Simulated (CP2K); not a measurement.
**Inner-shell spectrum of 2-aminooxazole**

Where do the core excitations of 2-aminooxazole lie (C K edge), and which settings decide that?

Program: CP2K 2026.2. Level of theory: linear-response TDDFT with core-valence separation, all-electron GAPW. Results are calculated unless marked as measured.

## Step 1: The structure

Bond lengths: N1–C2 1.334 Å, C2–N3 1.310 Å, N3–C4 1.372 Å, C4–C5 1.372 Å, C2–O6 1.362 Å, C5–O6 1.363 Å, N1–H7 1.012 Å, N1–H8 1.013 Å, C4–H9 1.081 Å, C5–H10 1.079 Å. Angles: N1–C2–N3 128.7°, N1–C2–O6 116.4°, N3–C2–O6 114.9°, C2–N1–H7 115.9°, C2–N1–H8 114.9°, H7–N1–H8 113.9°, C2–N3–C4 103.6°, N3–C4–C5 109.8°, N3–C4–H9 121.8°, C5–C4–H9 128.4°, C4–C5–O6 107.8°, C4–C5–H10 135.5°, O6–C5–H10 116.7°, C2–O6–C5 103.9°.

## Step 2: Relaxing the start structure

The start structure is a rough guess, built from the bonding pattern.

The input, run.inp:

```
&GLOBAL
  PROJECT mol
  RUN_TYPE GEO_OPT
  PRINT_LEVEL LOW
  PREFERRED_DIAG_LIBRARY SCALAPACK
&END GLOBAL
&MOTION
  &GEO_OPT
    OPTIMIZER BFGS
    MAX_ITER 60
    MAX_FORCE 6.0E-4
    MAX_DR 6.0E-3
    RMS_DR 3.0E-3
  &END GEO_OPT
&END MOTION
&FORCE_EVAL
  &DFT
    BASIS_SET_FILE_NAME BASIS_MOLOPT_UZH
    POTENTIAL_FILE_NAME POTENTIAL_UZH
    CHARGE 0
    &MGRID
      CUTOFF 320
      REL_CUTOFF 40
    &END MGRID
    &SCF
      EPS_SCF 1.0E-6
      MAX_SCF 60
    &END SCF
    &XC
      &XC_FUNCTIONAL PBE
      &END XC_FUNCTIONAL
    &END XC
  &END DFT
  &SUBSYS
    &CELL
      ABC 12 12 12
      PERIODIC XYZ
    &END CELL
    &TOPOLOGY
      &CENTER_COORDINATES
      &END CENTER_COORDINATES
    &END TOPOLOGY
    &COORD
      N     1.925000    0.118400   -0.314300
      C     0.609000   -0.044600   -0.172000
      N    -0.095900   -1.144300   -0.276100
      C    -1.379000   -0.731000   -0.021000
      C    -1.389600    0.615200    0.242400
      O    -0.107100    1.067100    0.154100
      H     2.324400    0.919500    0.157300
      H     2.472000   -0.728300   -0.219100
      H    -2.213500   -1.417600   -0.039600
      H    -2.145200    1.345700    0.488300
    &END COORD
    &KIND N
      BASIS_SET TZV2P-MOLOPT-PBE-GTH-q5
      POTENTIAL GTH-PBE-q5
    &END KIND
    &KIND C
      BASIS_SET TZV2P-MOLOPT-PBE-GTH-q4
      POTENTIAL GTH-PBE-q4
    &END KIND
    &KIND O
      BASIS_SET TZV2P-MOLOPT-PBE-GTH-q6
      POTENTIAL GTH-PBE-q6
    &END KIND
    &KIND H
      BASIS_SET TZV2P-MOLOPT-PBE-GTH-q1
      POTENTIAL GTH-PBE-q1
    &END KIND
  &END SUBSYS
&END FORCE_EVAL
```

Command:

```console
OMP_NUM_THREADS=2 cp2k.psmp -i run.inp -o run.out
```

Numbers of over 12 decimals in the logs are rounded to 6 here.

The log of the run:

```text
 [... set-up and first SCF ...]
    16 DIIS/Diag.  0.11E-05    1.1     0.00000094       -55.3358068292 -9.63E-12
  *** SCF run converged in    16 steps ***
  Electronic density on regular grids:        -31.9999999805        0.0000000195
  Core density on regular grids:               31.9999999982       -0.0000000018
  Total charge density on r-space grids:        0.0000000177
  Total charge density g-space grids:           0.0000000177
  Overlap energy of the core charge distribution:               1.72173e-06
[...]
Total charge density on r-space grids:        0.0000000327
  Total charge density g-space grids:           0.0000000327
  Overlap energy of the core charge distribution:               1.73232e-06
  Self energy of the core charge distribution:               -136.857053
  Core Hamiltonian energy:                                     41.012384
  Hartree energy:                                              55.716917
  Exchange-correlation energy:                                -15.211648
  Total energy:                                               -55.339398
 ENERGY| Total FORCE_EVAL ( QS ) energy [hartree]            -55.339398
```

Run time: 3.4 min. Hardware: 2 threads of Arm Neoverse V1, shared host; peak memory 0.99 GiB.

The optimisation converged. Bond lengths (Å): N1–C2 1.374, C2–N3 1.307, C2–O6 1.369, N3–C4 1.398, C4–C5 1.357, C5–O6 1.398, N–H 1.015, C–H 1.081 to 1.085.

## Step 3: C K edge, PBEh(45%), aug-cc-pVDZ

One atom of each bonding pattern is excited: C2 (bonded to 2 N and O), C4 (bonded to C, N and H) and C5 (bonded to C, O and H).

The input, run.inp:

```
&GLOBAL
  PROJECT mol
  RUN_TYPE ENERGY
  PRINT_LEVEL LOW
  PREFERRED_DIAG_LIBRARY SCALAPACK
&END GLOBAL
&FORCE_EVAL
  &DFT
    BASIS_SET_FILE_NAME EMSL_BASIS_SETS
    POTENTIAL_FILE_NAME POTENTIAL
    AUTO_BASIS RI_XAS MEDIUM
    CHARGE 0
    &MGRID
      CUTOFF 300
      REL_CUTOFF 50
      NGRIDS 5
    &END MGRID
    &QS
      METHOD GAPW
    &END QS
    &POISSON
      PERIODIC NONE
      PSOLVER WAVELET
    &END POISSON
    &SCF
      SCF_GUESS ATOMIC
      EPS_SCF 1.0E-07
      MAX_SCF 60
    &END SCF
    &XC
      &XC_FUNCTIONAL
        &HYB_GGA_XC_PBEH
          _BETA 0.45
        &END HYB_GGA_XC_PBEH
      &END XC_FUNCTIONAL
      &HF
        FRACTION 0.45
        &MEMORY
          MAX_MEMORY 4800
        &END MEMORY
      &END HF
    &END XC
    &XAS_TDP
      &DONOR_STATES
        DEFINE_EXCITED BY_INDEX
        ATOM_LIST 2 4 5
        STATE_TYPES 1s 1s 1s
        N_SEARCH 6
        LOCALIZE
      &END DONOR_STATES
      TAMM_DANCOFF T
      N_EXCITED 30
      GRID C 150 200
      &KERNEL
        RI_REGION 3
        &XC_FUNCTIONAL
          &HYB_GGA_XC_PBEH
            _BETA 0.45
          &END HYB_GGA_XC_PBEH
        &END XC_FUNCTIONAL
        &EXACT_EXCHANGE
          FRACTION 0.45
        &END EXACT_EXCHANGE
      &END KERNEL
    &END XAS_TDP
    &LOCALIZE
    &END LOCALIZE
  &END DFT
  &SUBSYS
    &CELL
      ABC 13 13 13
      PERIODIC NONE
    &END CELL
    &TOPOLOGY
      &CENTER_COORDINATES
      &END CENTER_COORDINATES
    &END TOPOLOGY
    &COORD
      N     1.964821    0.097507   -0.309652
      C     0.613027   -0.056967   -0.117556
      N    -0.098815   -1.148135   -0.218233
      C    -1.409612   -0.706132   -0.015451
      C    -1.423005    0.632119    0.206131
      O    -0.100801    1.082698    0.139546
      H     2.389200    0.882408    0.174356
      H     2.484502   -0.770846   -0.230239
      H    -2.246647   -1.395281   -0.044884
      H    -2.172669    1.382630    0.415983
    &END COORD
    &KIND N
      BASIS_SET aug-cc-pVDZ
      POTENTIAL ALL
    &END KIND
    &KIND C
      BASIS_SET aug-cc-pVDZ
      POTENTIAL ALL
    &END KIND
    &KIND O
      BASIS_SET aug-cc-pVDZ
      POTENTIAL ALL
    &END KIND
    &KIND H
      BASIS_SET aug-cc-pVDZ
      POTENTIAL ALL
    &END KIND
  &END SUBSYS
&END FORCE_EVAL
```

The log of the run:

```text
[banner, memory and clock lines left out]
 [... set-up lines ...]
 [... banner ...]
 TOTAL NUMBERS AND MAXIMUM NUMBERS
  Total number of            - Atomic kinds:                                   4
                             - Atoms:                                         10
                             - Shell sets:                                    68
                             - Shells:                                        74
                             - Primitive Cartesian functions:                130
                             - Cartesian basis functions:                    186
                             - Spherical basis functions:                    174
  Maximum angular momentum of the orbital basis functions:                     2
 SCF PARAMETERS         Density guess:                                    ATOMIC
                        max_scf:                                              60
                        max_scf_history:                                       0
                        max_diis:                                              4
                        eps_scf:                                        1.00E-07
                        eps_scf_history:                                0.00E+00
                        eps_diis:                                       1.00E-01
                        eps_eigval:                                     1.00E-05
                        level_shift [a.u.]:                             0.000000
                        Mixing method:                           DIRECT_P_MIXING
                        No outer SCF
 Extrapolation method: initial_guess
 Number of electrons:                                                         44
 Number of occupied orbitals:                                                 22
 Number of molecular orbitals:                                                22
 Number of orbital functions:                                                174
 Number of independent orbital functions:                                    174
 SCF WAVEFUNCTION OPTIMIZATION
  Step     Update method      Time    Convergence         Total energy    Change
     1 P_Mix/Diag. 0.40E+00   13.9     0.36853044      -302.9981567109 -3.03E+02
     2 P_Mix/Diag. 0.40E+00    2.9     0.20488718      -302.0490503684  9.49E-01
     3 P_Mix/Diag. 0.40E+00    2.9     0.12009298      -301.6118035367  4.37E-01
     4 P_Mix/Diag. 0.40E+00    2.9     0.07946874      -301.4001069890  2.12E-01
     5 DIIS/Diag.  0.72E-02    2.9     0.07227274      -301.2919510210  1.08E-01
     6 DIIS/Diag.  0.59E-02    2.8     0.01077914      -301.1576079058  1.34E-01
     7 DIIS/Diag.  0.27E-02    2.8     0.00245316      -301.1576957892 -8.79E-05
     8 DIIS/Diag.  0.17E-02    2.8     0.00243271      -301.1577018591 -6.07E-06
     9 DIIS/Diag.  0.42E-03    2.9     0.00021017      -301.1577073103 -5.45E-06
    10 DIIS/Diag.  0.17E-03    2.8     0.00010155      -301.1577075122 -2.02E-07
    11 DIIS/Diag.  0.74E-04    2.8     0.00003779      -301.1577075335 -2.13E-08
    12 DIIS/Diag.  0.23E-04    2.9     0.00001135      -301.1577075396 -6.10E-09
    13 DIIS/Diag.  0.54E-05    2.8     0.00000321      -301.1577075401 -4.99E-10
    14 DIIS/Diag.  0.43E-05    2.8     0.00000219      -301.1577075402 -2.88E-11
    15 DIIS/Diag.  0.13E-05    2.9     0.00000090      -301.1577075402 -2.01E-11
    16 DIIS/Diag.  0.83E-06    2.9     0.00000037      -301.1577075402 -2.22E-12
    17 DIIS/Diag.  0.34E-06    2.9     0.00000023      -301.1577075402 -3.41E-13
    18 DIIS/Diag.  0.98E-07    2.9     0.00000006      -301.1577075402 -3.41E-13
  *** SCF run converged in    18 steps ***
  Electronic density on regular grids:        -32.8135720284       11.1864279716
  Core density on regular grids:               44.0000000000       -0.0000000000
  Hard and soft densities (Lebedev):         -211.3212124257     -200.1347840563
  Total Rho_soft + Rho1_hard - Rho1_soft      -44.0000003978
  Total charge density (r-space):              -0.0000003978
  Total Rho_soft + Rho0_soft (g-space):        -0.0000004631
  Overlap energy of the core charge distribution:               6.46084e-06
  Self energy of the core charge distribution:               -261.489409
  Core Hamiltonian energy:                                    -41.362726
  Hartree energy:                                              91.966394
  Exchange-correlation energy:                                 -9.290961
  Hartree-Fock Exchange energy:                               -17.270048
  GAPW| Exc from hard and soft atomic rho1:                   -13.271663
  GAPW| local Eh = 1 center integrals:                        -50.439300
  Total energy:                                              -301.157708
  !===========================================================================!
  !                              XAS TDP                                      !
  !    Starting TDDFPT driven X-rays absorption spectroscopy calculations     !
  !===========================================================================!
  # Create and initialize the XAS_TDP environment
 LOCALIZE| The spread relative to a set of orbitals is computed
 LOCALIZE| Orbitals to be localized: Those with index between          1 and        6
 LOCALIZE| Spread defined by the Berry phase operator
 LOCALIZE| Optimal unitary transformation generated by Jacobi algorithm
  XAS_TDP| Reference calculation: Restricted Closed-Shell Kohn-Sham
  XAS_TDP| Tamm-Dancoff Approximation (TDA): On
  XAS_TDP| Transition Dipole Representation: VELOCITY
  XAS_TDP| EPS_PGF_XAS: 1.0E-05 (= EPS_PGF_ORB)
  XAS_TDP| EPS_FILTER: 1.0E-10
  XAS_TDP| Radial Grid(s) Info: Kind,  na,  nr
                                   C, 150, 200
  XAS_TDP| RI Region's Radius:  3.00 Ang
  XAS_TDP| XC Kernel Functional(s) used for the kernel:
 [... set-up lines ...]
  XAS_TDP| Exact Exchange Kernel: Yes
  EXACT_EXCHANGE| Scale: 0.450
  EXACT_EXCHANGE| Potential : Coulomb
  EXACT_EXCHANGE| EPS_SCREENING: 1.0E-08
  XAS_TDP| Overlap matrix occupation:  1.00
  # Localizing core orbitals for better identification
    Spread Functional     sum_in -w_i ln(|z_in|^2)    sum_in w_i(1-|z_in|^2)
                          sum_in w_i(1-|z_in|^2)/n
    Initial Spread (Berry) :                 0.4960619891        0.4955923532
                                             0.0825987255
    Localization by iterative Jacobi rotation
    Localization  for spin   1 converged in      2 iterations
    Spread Functional     sum_in -w_i ln(|z_in|^2)    sum_in w_i(1-|z_in|^2)
                          sum_in w_i(1-|z_in|^2)/n
    Total Spread (Berry) :                   0.4905358788        0.4900785641
                                             0.0816797607
  # Diagonalize localized MOs wrt the KS matrix in the subspace of each excited
    atom for better donor state identification.
  # Assign the relevant subset of the    6  lowest energy MOs to excited atoms
                    Associated    Associated        Distance to   MO spread (Ang^2)
  Spin  MO index    atom index     atom kind    MO center (Ang)   -w_i ln(|z_ij|^2)
     1         4             2             C          7.887E-05           2.755E-02
     1         5             5             C          1.333E-04           2.756E-02
     1         6             4             C          5.822E-05           2.757E-02
  # Integrating the xc kernel on the atomic grids ...
      Excited atom, natoms in RI_REGION:
                 2                    8
                 4                    7
                 5                    7
  # Computing the RI 3-center Coulomb integrals ...
  # Computing the RI 3-center Exchange integrals for batch    1(/   2) of 2 atoms of kind: C
  # Start of calculations for donor state of type 1s for atom   4 of kind C
    The following localized MO(s) have been associated with the donor state(s)
    based on the overlap with the components of a minimal STO basis:
                                             Spin   MO index     overlap(sum)
                                                1          6          0.98981
    The next best overlap for spin 1 is 0.00000 for MO with index    1
    Mulliken population analysis retricted to the associated MO(s) yields:
                                                  Spin  MO index     charge
                                                     1         6      0.989
    Calculations done:
    First singlet XAS excitation energy (eV):                282.420494
  # Start of calculations for donor state of type 1s for atom   5 of kind C
    The following localized MO(s) have been associated with the donor state(s)
    based on the overlap with the components of a minimal STO basis:
                                             Spin   MO index     overlap(sum)
                                                1          5          0.98980
    The next best overlap for spin 1 is 0.00000 for MO with index    1
    Mulliken population analysis retricted to the associated MO(s) yields:
                                                  Spin  MO index     charge
                                                     1         5      0.989
    Calculations done:
    First singlet XAS excitation energy (eV):                282.979511
  # Computing the RI 3-center Exchange integrals for batch    2(/   2) of 1 atoms of kind: C
  # Start of calculations for donor state of type 1s for atom   2 of kind C
    The following localized MO(s) have been associated with the donor state(s)
    based on the overlap with the components of a minimal STO basis:
                                             Spin   MO index     overlap(sum)
                                                1          4          1.00301
    The next best overlap for spin 1 is 0.00000 for MO with index    1
    Mulliken population analysis retricted to the associated MO(s) yields:
                                                  Spin  MO index     charge
                                                     1         4      1.004
    Calculations done:
    First singlet XAS excitation energy (eV):                284.364731
  !===========================================================================!
  !     End of TDDFPT driven X-rays absorption spectroscopy calculations      !
  !===========================================================================!
 ENERGY| Total FORCE_EVAL ( QS ) energy [hartree]           -301.157708
```

Wall time 77 s (2 threads); peak memory 1.8 GiB.

174 basis functions. The leading line of an atom is its first one with 35 % of the strongest within 2.5 eV of its lowest line over the strength cut. The first lines with a strength over 0.0015, states within 0.01 eV together:

```csv
atom,energy (eV),states,"strength, one atom"
C2 (bonded to 2 N and O),284.37,1,0.0714
,288.35,1,0.0038
,288.41,1,0.0149
,288.98,1,0.0087
,289.65,1,0.0188
,290.32,1,0.0052
,290.40,1,0.0042
"C4 (bonded to C, N and H)",282.42,1,0.0535
,284.98,1,0.0096
,285.40,1,0.0022
,285.58,1,0.0035
,285.93,1,0.0021
,286.48,1,0.0019
,286.58,1,0.0017
"C5 (bonded to C, O and H)",282.98,1,0.0506
,285.32,1,0.0223
,285.72,1,0.0108
,286.49,1,0.0086
,286.61,1,0.0022
,286.77,1,0.0040
,287.04,1,0.0028
```

On this uncorrected scale the thresholds (GW2X ionisation energy less its shift, from the run below) lie at C2 289.4, C4 286.7 and C5 287.3 eV; lines above them are discretised continuum.

Broadened with Gaussians of full width 0.5 eV, alike atoms added (oscillator strength per eV; rows of zeros left out):

```csv
E (eV),sum,C2,C4,C5
281.75,0.001,0.000,0.001,0.000
282.00,0.014,0.000,0.014,0.000
282.25,0.073,0.000,0.073,0.000
282.50,0.101,0.000,0.093,0.008
282.75,0.083,0.000,0.030,0.053
283.00,0.097,0.000,0.003,0.094
283.25,0.043,0.000,0.000,0.043
283.50,0.005,0.000,0.000,0.005
283.75,0.002,0.002,0.000,0.000
284.00,0.031,0.031,0.000,0.000
284.25,0.115,0.115,0.000,0.000
284.50,0.111,0.109,0.001,0.000
284.75,0.038,0.026,0.010,0.001
285.00,0.034,0.002,0.019,0.013
285.25,0.054,0.000,0.013,0.041
285.50,0.052,0.000,0.011,0.041
285.75,0.034,0.000,0.009,0.026
286.00,0.016,0.000,0.006,0.010
286.25,0.017,0.000,0.006,0.011
286.50,0.037,0.000,0.014,0.023
286.75,0.036,0.000,0.015,0.022
287.00,0.024,0.000,0.006,0.017
287.25,0.024,0.002,0.005,0.017
287.50,0.038,0.002,0.025,0.010
287.75,0.060,0.001,0.042,0.016
288.00,0.070,0.006,0.028,0.036
288.25,0.069,0.028,0.012,0.028
288.50,0.052,0.035,0.006,0.011
288.75,0.035,0.020,0.011,0.004
289.00,0.035,0.019,0.013,0.003
289.25,0.027,0.016,0.007,0.004
289.50,0.041,0.030,0.006,0.005
289.75,0.045,0.033,0.009,0.004
290.00,0.035,0.015,0.016,0.004
290.25,0.045,0.021,0.019,0.006
290.50,0.044,0.027,0.011,0.006
290.75,0.031,0.019,0.007,0.006
291.00,0.021,0.009,0.007,0.005
291.25,0.019,0.005,0.005,0.008
291.50,0.027,0.008,0.007,0.012
291.75,0.029,0.011,0.008,0.010
292.00,0.019,0.010,0.003,0.006
```

[end of part 1 of 3]

[Banner, clock and machine lines of the logs are left out without a mark of their own.]

[Logs are printed without paths, hosts, clocks, repeated set-up lines and the standing remarks that a program may print on its own settings, such as how far it seeks lower states.]

[Hosts, paths, dates, database ids (printed as entryN), source tags and the programs' standing remarks are cut or masked in the printed files.]
